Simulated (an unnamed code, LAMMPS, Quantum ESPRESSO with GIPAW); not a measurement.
# Ge3Si13O32: predicting 29Si parameters site by site

The model is an amorphous germanium-doped silica of 48 atoms, Ge3Si13O32, relaxed by DFT.

```
Ge Si O
1.0
     8.13803    0.09292   -0.04695
     0.09292    8.97972   -0.09739
    -0.04695   -0.09739    8.79151
Ge Si O
3 13 32
Direct
  0.19382 0.49985 0.10654
  0.62653 0.80740 0.36813
  0.25845 0.21539 0.88489
  0.24343 0.73849 0.68310
  0.27465 0.93532 0.38054
  0.53341 0.27413 0.66064
  0.75455 0.43880 0.88949
  0.10886 0.25668 0.36146
  0.64791 0.47603 0.41436
  0.48411 0.67945 0.95199
  0.01331 0.95381 0.86360
  0.69749 0.98866 0.66821
  0.98030 0.79707 0.17481
  0.54802 0.01865 0.00011
  0.78171 0.24761 0.17137
  0.97727 0.48564 0.59864
  0.11922 0.61066 0.61771
  0.61307 0.32882 0.82291
  0.88664 0.96205 0.72028
  0.22375 0.11133 0.39994
  0.65279 0.14434 0.57996
  0.36863 0.60696 0.08058
  0.93985 0.88891 0.01940
  0.94731 0.19868 0.26584
  0.19658 0.39876 0.93234
  0.38103 0.12186 0.02148
  0.83723 0.35392 0.03365
  0.55745 0.62445 0.34699
  0.82719 0.53040 0.48078
  0.66442 0.59510 0.94135
  0.20904 0.37907 0.26281
  0.68881 0.09953 0.10539
  0.65534 0.84368 0.56400
  0.52221 0.84241 0.03119
  0.40594 0.67448 0.77678
  0.05846 0.33245 0.52625
  0.07160 0.12399 0.88721
  0.52839 0.41286 0.54503
  0.01967 0.62003 0.13135
  0.34846 0.21978 0.70225
  0.46364 0.93042 0.31525
  0.89578 0.46354 0.76440
  0.16230 0.84158 0.81709
  0.66187 0.34657 0.28284
  0.58860 0.00869 0.81981
  0.28242 0.84515 0.54066
  0.14281 0.85911 0.26382
  0.81842 0.82189 0.28080
```

Atoms are numbered through the whole cell, in this order.

| atom | surroundings | further | mean bond (Å) | bridge angle (°) |
| --- | --- | --- | --- | --- |
| Si4 | Q4 | next 4 Si | 1.634 | 154 |
| Si5 | Q4 | next 1 Ge, 3 Si | 1.636 | 153 |
| Si6 | Q4 | next 1 Ge, 3 Si | 1.637 | 131 |
| Si7 | Q4 | next 4 Si | 1.626 | 145 |
| Si8 | Q4 | next 1 Ge, 3 Si | 1.640 | 146 |
| Si9 | Q4 | next 1 Ge, 3 Si | 1.633 | 138 |
| Si10 | Q4 | next 1 Ge, 3 Si | 1.644 | 143 |
| Si11 | Q4 | next 1 Ge, 3 Si | 1.619 | 143 |
| Si12 | Q4 | next 1 Ge, 3 Si | 1.623 | 140 |
| Si13 | Q4 | next 2 Ge, 2 Si | 1.638 | 154 |
| Si14 | Q4 | next 1 Ge, 3 Si | 1.632 | 146 |
| Si15 | Q4 | next 4 Si | 1.632 | 146 |
| Si16 | Q4 | next 4 Si | 1.633 | 152 |

**Question.** What NMR parameters does DFT with PBE give for these sites (GIPAW shieldings, PAW field gradients)?

Reference lines, from the same functional and files: 29Si: δ = (307.6 − σ) / 1.246, zero at TMS, fitted to 11 measured sites in Al2Si2O5(OH)4, Al2SiO5, BaSiO3, Li2Si2O5, LiAlSi2O6, Mg3Si4O10(OH)2, Na2Si2O5, SiO2 and SrLi2SiO4 and others, with a scatter of 1.4 ppm (standard error over the points kept). Those crystals were relaxed in atoms and cell by the unnamed code on the PAW set used for this model (soft_1). The σ that goes into the line is σ_iso plus the shape term of a spherical sample, 7.9 ppm here. The silicon line rests on four-coordinate oxides alone. Of the shifts, some of 29Si (fitted from -108.5 to -68 ppm) lie beyond the fitted range, where the error can exceed the scatter.

σ_iso holds no macroscopic shape term. These nuclei have spin ½ and no quadrupolar coupling.

| atom | σ_iso (ppm) | span (ppm) | δ_iso (ppm) |
| --- | --- | --- | --- |
| Si4 | 442.2 | 26.9 | -114.3 |
| Si5 | 440.2 | 24.0 | -112.7 |
| Si6 | 416.5 | 38.2 | -93.8 |
| Si7 | 434.3 | 32.1 | -108.0 |
| Si8 | 433.7 | 27.3 | -107.5 |
| Si9 | 424.1 | 32.3 | -99.8 |
| Si10 | 429.5 | 14.6 | -104.2 |
| Si11 | 428.9 | 22.7 | -103.7 |
| Si12 | 424.9 | 48.2 | -100.4 |
| Si13 | 442.2 | 21.1 | -114.3 |
| Si14 | 435.1 | 44.0 | -108.6 |
| Si15 | 435.2 | 15.7 | -108.8 |
| Si16 | 439.7 | 19.1 | -112.4 |

Over the 13 sites of class Q4, δ_iso falls with the mean bridging angle, by 0.92 ppm for each degree (correlation -0.99). A cell this small, quenched at 20 K/ps, samples local units but gives no reliable shares of them. The response used a single k-point, (¼, ¼, ¼). In tests on three oxide cells of about 25 atoms that left errors of 1 to 3.5 ppm on Si and Al, under 1 ppm on B, Li and H and 5 to 12 ppm on O (r.m.s., against a shifted 2×2×2 mesh); other nuclei were not tested. Spans missed by up to 10 ppm on Si and Al and by tens of ppm on O, so none are given for anions. The reference line of 29Si has a scatter of 1.4 ppm.

Measured cost of this study's runs, whether or not they are used above (PBE, Si13Ge3O32, 48 atoms), on shared hosts:

| program | run | k-mesh | cutoff | hardware | wall time |
| --- | --- | --- | --- | --- | --- |
| unnamed code | SCF and fields at the nuclei | 2×2×2 | 420 eV | 6 threads of Intel Xeon at 2.30GHz | 23 s |

Each time is that of one step. Some steps read the files of earlier runs, which need not all be listed here.

[Logs are printed without paths, hosts, clocks, repeated set-up lines and the standing remarks that a program may print on its own settings, such as how far it seeks lower states.]

[Hosts, paths, dates, database ids (printed as entryN), source tags and the programs' standing remarks are cut or masked in the printed files.]

[Where a shifted k mesh is named, it is that of the shielding runs; field gradients and relaxations by the unnamed code can have run on the unshifted mesh.]

[This study's Quantum ESPRESSO runs used a patched development version (8.0dev).]
